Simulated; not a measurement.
# 1T-GeCl2 monolayer in a perpendicular field

Aim: how the 1T-GeCl2 monolayer screens a field along its normal, and what the field does to its bands. A positive field points along +c.

Method: plane-wave DFT, PBE-D3(BJ), built-in PAW.

## (1) Starting point

The cell holds 3 atoms: 2 Cl and 1 Ge. Cell: a = 3.039 Å, b = 3.039 Å, c = 36.188 Å, α = 90.0°, β = 90.0°, γ = 120.0°. Vacuum lies along c.

## (2) Relaxation

The starting cell is a guess, so the in-plane lattice and the atoms are relaxed first, with the slab cut off from its images along the normal.

input.yaml reads:

```yaml
crystal:
  lattice:
    - [3.03854, 0.0, 0.0]
    - [-1.51927, 2.6314528304, 0.0]
    - [0.0, 0.0, 36.1883005165]
  atoms:
    - { symbol: Cl, position: [0.6666666667, 0.3333333333, 0.4642384351] }
    - { symbol: Ge, position: [0.0, 0.0, 0.5] }
    - { symbol: Cl, position: [0.3333333333, 0.6666666667, 0.5357615649] }
  periodic: [true, true, false]
kpoints:
  mp_grid: { grid: [12, 12, 1] }
hamiltonian:
  xc: pbe
  dispersion: d3bj
scf:
  occupations: { method: fermi_dirac, width: 0.05 }
  convergence: { dr2_threshold: 1.0e-09 }
relax:
  f_tol: 0.004
  max_steps: 90
  cell: {}
output:
  write_potential: true
  write_density: true
  volumetric_format: npy
```

The run is started by

```sh
dft run input.yaml --threads 2 --pin off --max-ram 3072MiB --backend cpu --events-out ev --progress --plain --runs-dir out
```

Numbers of over 12 decimals in the logs are rounded to 6 here.

Output:

```text
Warning: relax.cell: scf.convergence.dr2_threshold = 1e-9 eV is looser than the 1.89315882617e-10 eV advised for a relaxation that steers and ends on the stress (1e-10 eV for each atom of the cell: 3, times the square of relax.cell.stress_2d_tol = 0.05 N/m over 12.6 Å (the atoms' height at the walk's start and 5 Å past either face), 3.972e-2 GPa, over a crystal's default 0.05). What an SCF threshold leaves in a stress goes as its square root, and in the free energy as the threshold itself, and one threshold admits the most on a small cell: [figures from the program's tests cut] Set scf.convergence.dr2_threshold to 1.89315882617e-10 eV or tighter. [rest of the remark cut]
Engine: dft, aarch64-unknown-linux-gnu
Pseudopotentials: kind: paw
Pseudopotential: Cl, paw, valence charge 7, recommended cutoff 420 eV (normal), Cl.paw
Pseudopotential: Ge, paw, valence charge 14, recommended cutoff 420 eV (normal), Ge.paw
Functional definition: PBE
  parameter kappa = 0.804
  parameter beta = 0.066725
  exchange = pbe_x(kappa = kappa, mu = beta*pi^2/3)
  correlation = pbe_c(beta = beta)
Crystal: 3 atoms, lattice volume = 289.353 Å³
Basis set: ecut = 420 eV, 5593 PW (Γ), exchange–correlation on 48×48×486 points (8 copies of the dense FFT grid, shifted against one another)
Bands: 18, of which v1, the nominal top of the filled ones, is band 14 counted from 1 (13 counted from 0)
Symmetry: 12 space group operations
Space group: P-3m1 (ITA 164), of the structure as read, at distance tolerance 6.6e-5 Å
k-points: 19 of 144
Non-local potential: Cl, projectors of the file, l = 0: 2, l = 1: 2, l = 2: 2
Non-local potential: Ge, projectors of the file, l = 0: 2, l = 1: 2, l = 2: 3, l = 3: 1
PAW form: soft (Blöchl's): semilocal exchange-correlation on the pseudo side does not see the compensation charge
PAW one-centre angular grid: Cl, 110 points (default); XC on 64 Gauss nodes
PAW one-centre angular grid: Ge, 590 points (default); XC on 64 Gauss nodes
Initial density: superposition of atomic densities (neutral atoms: chi_scale 0, normalization atom), corrected by the library's trained network
Initial wavefunctions: pseudopotential atomic-orbital guess
Functional: x = pbe(κ = 0.804, μ = 0.219515), c = pbe(β = 0.066725)
SCF iter   1: F=—  HF=-6450.508929 eV  |F-HF|=—  |Δ(HF+E_count)|=         —  Δρ=3.75e-3  dr2=7.44e-2  ethr=1.77e-3  ⟨swp⟩=16.1  Hψ=3458  notcnv=0
preconditioner: auto → Resta (q_TF=auto, 1.849 Å⁻¹)  ε∞=1.4  [insulator: Δε(μ)=0.806 eV  Ē_g=19.123 eV  σ=0.050 eV  W_gap=1.00  n_scr=20 (ndim 8)  ℏωp=11.6 eV  f_vac=0.825  D(μ)=0.00/eV (n_scr^D=0)  ε∞_Penn≈1.4  vacuum switching on, ρ_ref=2.7e-2 e/Å³]
SCF iter   2: F=—  HF=-6450.488454 eV  |F-HF|=—  |Δ(HF+E_count)|=   2.05e-2  Δρ=2.20e-3  dr2=1.20e-2  ethr=2.66e-4  ⟨swp⟩=4.9  Hψ=1087  notcnv=0
SCF iter   3: F=—  HF=-6450.486656 eV  |F-HF|=—  |Δ(HF+E_count)|=   1.80e-3  Δρ=1.10e-3  dr2=2.27e-3  ethr=4.30e-5  ⟨swp⟩=3.1  Hψ=660  notcnv=0
SCF iter   4: F=—  HF=-6450.486880 eV  |F-HF|=—  |Δ(HF+E_count)|=   2.25e-4  Δρ=4.15e-4  dr2=4.54e-4  ethr=8.11e-6  ⟨swp⟩=2.7  Hψ=689  notcnv=0
SCF iter   5: F=—  HF=-6450.486818 eV  |F-HF|=—  |Δ(HF+E_count)|=   6.21e-5  Δρ=1.07e-4  dr2=2.23e-5  ethr=1.62e-6  ⟨swp⟩=3.4  Hψ=845  notcnv=0
SCF iter   6: F=—  HF=-6450.486812 eV  |F-HF|=—  |Δ(HF+E_count)|=   6.35e-6  Δρ=1.81e-5  dr2=8.84e-7  ethr=7.97e-8  ⟨swp⟩=3.3  Hψ=842  notcnv=0
SCF iter   7: F=—  HF=-6450.486917 eV  |F-HF|=—  |Δ(HF+E_count)|=   1.05e-4  Δρ=1.89e-6  dr2=5.01e-9  ethr=3.16e-9  ⟨swp⟩=3.3  Hψ=797  notcnv=0
SCF iter   8: F=-6450.486917 eV  HF=-6450.486917 eV  |F-HF|=5.09e-11  |Δ(HF+E_count)|=   1.24e-8  Δρ=2.26e-7  dr2=2.20e-10  ethr=3.57e-12  ⟨swp⟩=13.9  Hψ=3187  notcnv=0
SCF 1 converged in 8 iterations: F = -6450.486917 eV  dr2 = 2.20e-10
  greatest PAW one-centre occupation: 0.999 electrons in one spin orbital (limit 2), on the Ge atom at site 1 (counted from 0), in its partial waves of l = 2
relax step   1: F+E_penalty+E_count = -6450.48691677 eV  Δ(F+E_penalty+E_count) = +0.000e0 eV  max|allowed force component| = 7.345e0 eV/Å  Δτ_max = 0.0000 Å  P = +50.056 N/m  Ω = 289.353 Å³  fix = [c, alpha, beta]  reactions: c +0.000 N/m  (8 SCF iters, accepted)
Crystal: 3 atoms, lattice volume = 314.003 Å³
Basis set: ecut = 420 eV, 6061 PW (Γ), exchange–correlation on 48×48×486 points (8 copies of the dense FFT grid, shifted against one another)
Initial density: handed on by an earlier stage of this run
Initial wavefunctions: those handed on with the density
iter 1 solved again at ethr=1.05e-3 eV; its pass at ethr=3.10e-3 eV (dr2=2.95e-1 eV) is discarded
SCF iter   1: F=—  HF=-6454.248089 eV  |F-HF|=—  |Δ(HF+E_count)|=         —  Δρ=5.91e-3  dr2=2.97e-1  ethr=1.05e-3  ⟨swp⟩=1.8  Hψ=2700  notcnv=0
preconditioner: auto → Resta (q_TF=auto, 1.824 Å⁻¹)  ε∞=1.4  [insulator: Δε(μ)=2.144 eV  Ē_g=18.154 eV  σ=0.050 eV  W_gap=1.00  n_scr=20 (ndim 8)  ℏωp=11.1 eV  f_vac=0.811  D(μ)=0.00/eV (n_scr^D=0)  ε∞_Penn≈1.4  vacuum switching on, ρ_ref=2.4e-2 e/Å³]
SCF iter   2: F=—  HF=-6454.209669 eV  |F-HF|=—  |Δ(HF+E_count)|=   3.84e-2  Δρ=2.99e-3  dr2=7.71e-2  ethr=1.05e-3  ⟨swp⟩=4.4  Hψ=811  notcnv=0
SCF iter   3: F=—  HF=-6454.193744 eV  |F-HF|=—  |Δ(HF+E_count)|=   1.59e-2  Δρ=1.53e-3  dr2=3.46e-3  ethr=2.75e-4  ⟨swp⟩=3.3  Hψ=677  notcnv=0
SCF iter   4: F=—  HF=-6454.197225 eV  |F-HF|=—  |Δ(HF+E_count)|=   3.48e-3  Δρ=3.67e-4  dr2=4.58e-4  ethr=1.24e-5  ⟨swp⟩=2.9  Hψ=771  notcnv=0
SCF iter   5: F=—  HF=-6454.196996 eV  |F-HF|=—  |Δ(HF+E_count)|=   2.29e-4  Δρ=1.13e-4  dr2=3.89e-5  ethr=1.64e-6  ⟨swp⟩=2.7  Hψ=656  notcnv=0
SCF iter   6: F=—  HF=-6454.196973 eV  |F-HF|=—  |Δ(HF+E_count)|=   2.38e-5  Δρ=4.95e-5  dr2=1.17e-5  ethr=1.39e-7  ⟨swp⟩=3.1  Hψ=653  notcnv=0
SCF iter   7: F=—  HF=-6454.196978 eV  |F-HF|=—  |Δ(HF+E_count)|=   5.75e-6  Δρ=1.62e-5  dr2=1.22e-6  ethr=4.18e-8  ⟨swp⟩=3.2  Hψ=623  notcnv=0
SCF iter   8: F=—  HF=-6454.197067 eV  |F-HF|=—  |Δ(HF+E_count)|=   8.87e-5  Δρ=3.87e-6  dr2=5.94e-8  ethr=4.36e-9  ⟨swp⟩=2.8  Hψ=587  notcnv=0
SCF iter   9: F=—  HF=-6454.197067 eV  |F-HF|=—  |Δ(HF+E_count)|=   5.46e-9  Δρ=4.52e-7  dr2=3.03e-10  ethr=3.57e-12  ⟨swp⟩=11.1  Hψ=3290  notcnv=0
SCF iter  10: F=-6454.197067 eV  HF=-6454.197067 eV  |F-HF|=4.64e-11  |Δ(HF+E_count)|=  3.66e-10  Δρ=1.20e-7  dr2=5.85e-11  ethr=1.08e-12  ⟨swp⟩=9.0  Hψ=2280  notcnv=0
SCF 2 converged in 10 iterations: F = -6454.197067 eV  dr2 = 5.85e-11
[...]
relax step   7: F+E_penalty+E_count = -6456.54843352 eV  Δ(F+E_penalty+E_count) = -2.432e-4 eV  max|allowed force component| = 7.931e-3 eV/Å  Δτ_max = 0.0005 Å  P = -0.012 N/m  Ω = 427.164 Å³  energy of the carried Pulay correction = -3.426e-3 eV  fix = [c, alpha, beta]  reactions: c -0.000 N/m  (6 SCF iters, accepted)
relax step   8: F+E_penalty+E_count = -6456.54844380 eV  Δ(F+E_penalty+E_count) = -1.028e-5 eV  max|allowed force component| = 1.597e-4 eV/Å  Δτ_max = 0.0016 Å  P = +0.001 N/m  Ω = 427.245 Å³  energy of the carried Pulay correction = -3.428e-3 eV  fix = [c, alpha, beta]  reactions: c +0.000 N/m  (5 SCF iters, accepted)
relax step   9: F+E_penalty+E_count = -6456.65740245 eV  Δ(F+E_penalty+E_count) = -1.090e-1 eV  max|allowed force component| = 2.943e-4 eV/Å  Δτ_max = 0.0000 Å  P = +1.839 N/m  Ω = 427.245 Å³  fix = [c, alpha, beta]  reactions: c +0.000 N/m  stress off target by 1.84e0 N/m on what of the cell is left free  SCF on the basis re-selected at this cell (its energy is not comparable with the rows above)  (8 SCF iters)
relax step  10: F+E_penalty+E_count = -6456.70516915 eV  Δ(F+E_penalty+E_count) = -4.777e-2 eV  max|allowed force component| = 1.019e-2 eV/Å  Δτ_max = 0.0468 Å  P = +0.956 N/m  Ω = 447.577 Å³  energy of the carried Pulay correction = -2.934e-4 eV  fix = [c, alpha, beta]  reactions: c +0.000 N/m  (8 SCF iters, accepted)
relax step  11: F+E_penalty+E_count = -6456.72321642 eV  Δ(F+E_penalty+E_count) = -1.805e-2 eV  max|allowed force component| = 1.314e-2 eV/Å  Δτ_max = 0.0532 Å  P = -0.188 N/m  Ω = 480.837 Å³  energy of the carried Pulay correction = -1.082e-3 eV  fix = [c, alpha, beta]  reactions: c -0.000 N/m  (7 SCF iters, accepted)
relax step  12: F+E_penalty+E_count = -6456.72436150 eV  Δ(F+E_penalty+E_count) = -1.145e-3 eV  max|allowed force component| = 1.030e-2 eV/Å  Δτ_max = 0.0036 Å  P = -0.077 N/m  Ω = 476.065 Å³  energy of the carried Pulay correction = -9.691e-4 eV  fix = [c, alpha, beta]  reactions: c -0.000 N/m  (6 SCF iters, accepted)
relax step  13: F+E_penalty+E_count = -6456.72456253 eV  Δ(F+E_penalty+E_count) = -2.010e-4 eV  max|allowed force component| = 3.174e-3 eV/Å  Δτ_max = 0.0003 Å  P = +0.027 N/m  Ω = 473.187 Å³  energy of the carried Pulay correction = -9.001e-4 eV  fix = [c, alpha, beta]  reactions: c +0.000 N/m  (6 SCF iters, accepted)
Basis set: ecut = 420 eV, 9385 PW (Γ), exchange–correlation on 54×54×486 points (8 copies of the dense FFT grid, shifted against one another)
iter 1 solved again at ethr=3.20e-6 eV; its pass at ethr=3.10e-3 eV (dr2=8.96e-4 eV) is discarded
SCF iter   1: F=—  HF=-6456.694549 eV  |F-HF|=—  |Δ(HF+E_count)|=         —  Δρ=5.29e-4  dr2=3.84e-5  ethr=3.20e-6  ⟨swp⟩=3.9  Hψ=3493  notcnv=0
preconditioner: auto → Resta (q_TF=auto, 1.703 Å⁻¹)  ε∞=1.5  [insulator: Δε(μ)=2.715 eV  Ē_g=10.395 eV  σ=0.050 eV  W_gap=1.00  n_scr=18 (ndim 8)  ℏωp=7.2 eV  f_vac=0.816  D(μ)=0.00/eV (n_scr^D=0)  ε∞_Penn≈1.5  vacuum switching on, ρ_ref=7.8e-3 e/Å³]
SCF iter   2: F=—  HF=-6456.715362 eV  |F-HF|=—  |Δ(HF+E_count)|=   2.08e-2  Δρ=2.65e-4  dr2=1.31e-5  ethr=1.37e-7  ⟨swp⟩=3.1  Hψ=701  notcnv=0
SCF iter   3: F=—  HF=-6456.722927 eV  |F-HF|=—  |Δ(HF+E_count)|=   7.57e-3  Δρ=1.13e-4  dr2=2.10e-6  ethr=4.68e-8  ⟨swp⟩=2.4  Hψ=582  notcnv=0
SCF iter   4: F=—  HF=-6456.725307 eV  |F-HF|=—  |Δ(HF+E_count)|=   2.38e-3  Δρ=1.26e-5  dr2=5.91e-8  ethr=7.50e-9  ⟨swp⟩=2.9  Hψ=665  notcnv=0
SCF iter   5: F=—  HF=-6456.725376 eV  |F-HF|=—  |Δ(HF+E_count)|=   6.90e-5  Δρ=1.01e-6  dr2=3.84e-9  ethr=2.11e-10  ⟨swp⟩=2.8  Hψ=701  notcnv=0
SCF iter   6: F=-6456.725377 eV  HF=-6456.725377 eV  |F-HF|=6.58e-9  |Δ(HF+E_count)|=   4.82e-7  Δρ=3.32e-7  dr2=6.81e-10  ethr=3.57e-12  ⟨swp⟩=17.1  Hψ=2997  notcnv=0
WARN: dispersion: an atom stands within reach of a switch of its C6 between two reference coordination numbers of its element: through that C6 alone, e_disp changes by 0.025 eV or more while the distances to its neighbours run over a stretch of 0.05 Å that contains this geometry (sites counted from 0 in the run's list of atoms or, in a supercell that it derives, in that cell's: here a list of 3) — site 1 (Ge): coordination number 3.797 (about 3.35 to 4.25 with every neighbour 0.05 Å farther or nearer), switch near 3.408 between the references 3.897 (weight 0.95) and 2.919 (weight 0.05), e_disp changing by some 0.03 eV. [rest of the remark cut]
SCF 14 converged in 6 iterations: F = -6456.725377 eV  dr2 = 6.81e-10
relax step  14: F+E_penalty+E_count = -6456.72537660 eV  Δ(F+E_penalty+E_count) = -8.141e-4 eV  max|allowed force component| = 3.021e-3 eV/Å  Δτ_max = 0.0000 Å  P = +0.034 N/m  Ω = 473.187 Å³  fix = [c, alpha, beta]  reactions: c +0.000 N/m  stress off target by 3.36e-2 N/m on what of the cell is left free  SCF on the basis re-selected at this cell (its energy is not comparable with the rows above)  (6 SCF iters)
basis re-selected at this cell: Δ(F+E_penalty+E_count) = -8.141e-4 eV, ΔP = +0.007 N/m vs the last step (what re-selecting the basis moved, of the pressure what is left beyond the Pulay correction that the steps carried, after the strain that the cell walked since its last selection, with what the two solves' SCF thresholds leave and, on support functions, any second-order correction that the steps lacked; it is no measure of the basis error at this ecutwfc). The dense FFT grid was sized anew with the basis: this SCF ran on 27×27×243 points, the steps before it on 25×25×243, so part of this shift can come from that change (see relax.cell in the input reference). [rest of the remark cut]
SCF converged after 6 iterations
Free energy (F): -6456.725377 eV
Harris-Foulkes:  -6456.725377 eV  (|F-HF|=6.58e-9)
Internal energy: -6456.725377 eV  (E = F + TS)
E sigma→0 (E₀):  -6456.725377 eV
Fermi energy:    -5.583643 eV
--- Per-component energies (eV) ---
  E_band       = -529.097132
  E_kinetic    = 428.562737
  E_local      = -44807.412570  (includes V_loc(G=0)·N_el)
  E_nonlocal   = 468.225501
  E_hartree    = 21989.370004
  E_xc         = -288.449736
  E_vxc        = -306.343827  (∫ρ·V_xc dr)
  E_paw        = -3329.777278  (= ΣΔE_a)
  E_vpaw       = -290.868891  (= ΣTr[D̂ρ^β])
  E_aug_tail   = 0.000512  (compensation charges beyond the density's cutoff)
  E_ewald      = 19083.196200
  E_disp       = -0.440746  (pairwise vdW)
  E_smearing   = -0.000000  (= −TS)
  E_closure    = -0.000000  (closes the sum)
  Σ components = -6456.725377   (vs F -6456.725377, Δ=0.00e0)
--- Forces (eV/Å), atoms counted from 1 ---
  atom   1  Cl     0.00000000     0.00000000    -0.00302122
  atom   2  Ge    -0.00000000     0.00000000     0.00000000
  atom   3  Cl    -0.00000000    -0.00000000     0.00302122
  max |Σ_I F_I| component: 3.70e-17 eV/Å
--- 2D stress c σ (N/m, compression-positive) ---
        0.033576      -0.000000      -0.000000
       -0.000000       0.033576       0.000000
       -0.000000       0.000000       0.000000
  P = ½ c Tr σ = 0.0336 N/m
--- Band table (eV; the first three rows and the last of 19) ---
  k-point 0: bands = [... 10 lower, -8.7730, -8.6845, -8.6845, -7.5723, -4.3022, -2.8914, -2.8914, -0.4651]
  k-point 1: bands = [... 10 lower, -8.7922, -8.7652, -8.6108, -7.3831, -4.0826, -2.9682, -2.8210, -0.3362]
  k-point 2: bands = [... 10 lower, -9.1049, -8.7482, -8.5802, -7.1519, -3.6873, -2.9403, -2.6456, -0.1094]
  k-point 18: bands = [... 10 lower, -10.1639, -8.8011, -8.8011, -7.0155, -2.4079, -2.4079, -1.9041, 1.7889]
--- Relaxed structure (12 steps of the walk, 12 accepted, 2 SCFs on fresh bases) ---
  F+E_penalty+E_count = -6456.72537660 eV   max|allowed force component| = 3.021e-3 eV/Å   (the final SCF, on the basis selected at the relaxed cell)
  cell:  # Å, volume = 473.1870 Å³
    - [3.885680, 0.0, 0]
    - [-1.942840, 3.365097, 0]
    - [0, 0, 36.1883005165]
  atoms:
    - { symbol: Cl, position: [0.666667, 0.333333, 0.458703] }
    - { symbol: Ge, position: [0, 0, 0.5] }
    - { symbol: Cl, position: [0.333333, 0.666667, 0.541297] }
```

Wall time 44 s (2 threads of Arm Neoverse V2, shared host); peak memory 0.73 GiB.

The steps of the relaxation:

| step | energy less that of the first step (eV) | largest force component (eV/Å) | volume (Å³) |
| --- | --- | --- | --- |
| 1 | 0.0000 | 7.3455 | 289.35 |
| 2 | -3.7101 | 3.7464 | 314.00 |
| 3 | -5.4239 | 0.8858 | 344.01 |
| 4 | -5.8466 | 0.2600 | 375.54 |
| 5 | -6.0342 | 0.0149 | 408.36 |
| 6 | -6.0613 | 0.0226 | 428.57 |
| 7 | -6.0615 | 0.0079 | 427.16 |
| 8 | -6.0615 | 0.0002 | 427.24 |
| 9* | -6.1705 | 0.0003 | 427.24 |
| 10 | -6.2183 | 0.0102 | 447.58 |
| 11 | -6.2363 | 0.0131 | 480.84 |
| 12 | -6.2374 | 0.0103 | 476.06 |
| 13 | -6.2376 | 0.0032 | 473.19 |
| 14* | -6.2385 | 0.0030 | 473.19 |

Relaxation steps marked * repeat the geometry before them on a plane-wave basis chosen anew for their cell, so energy and pressure can jump there.

Forces are held to the 12 operations that the run works with; a distortion that breaks them can't arise in this run.

| cell as run | before | after | change |
| --- | --- | --- | --- |
| a (Å) | 3.039 | 3.886 | +27.9 % |
| b (Å) | 3.039 | 3.886 | +27.9 % |

The atoms that moved most (Å, along periodic axes as changes of fractional coordinates times the final cell, across vacuum about the mean position):

| atom | dx | dy | dz | length |
| --- | --- | --- | --- | --- |
| Cl3 | 0.000 | 0.000 | 0.200 | 0.200 |
| Cl1 | 0.000 | 0.000 | -0.200 | 0.200 |

Final coordinates:

```xyz
3
Lattice="3.8857 0.0000 0.0000 -1.9428 3.3651 0.0000 0.0000 0.0000 36.1883" Properties=species:S:1:pos:R:3
Cl    1.9428    1.1217   16.5997
Ge    0.0000    0.0000   18.0942
Cl    0.0000    2.2434   19.5886
```

This step gave:

| Quantity | Value |
| --- | --- |
| gap on the k-mesh | 2.713 eV |

The lattice constant a goes from 3.039 to 3.886 Å.

[end of part 1 of 2]

[Logs are printed without paths, hosts, clocks, repeated set-up lines and the standing remarks that a program may print on its own settings, such as how far it seeks lower states.]

[Hosts, paths, dates, database ids (printed as entryN), source tags and the programs' standing remarks are cut or masked in the printed files.]

[Maps of the electrostatic potential energy from the program leave out the sawtooth potential of an applied field or a dipole correction, so their vacuum need not be flat; planar profiles and work functions include it.]
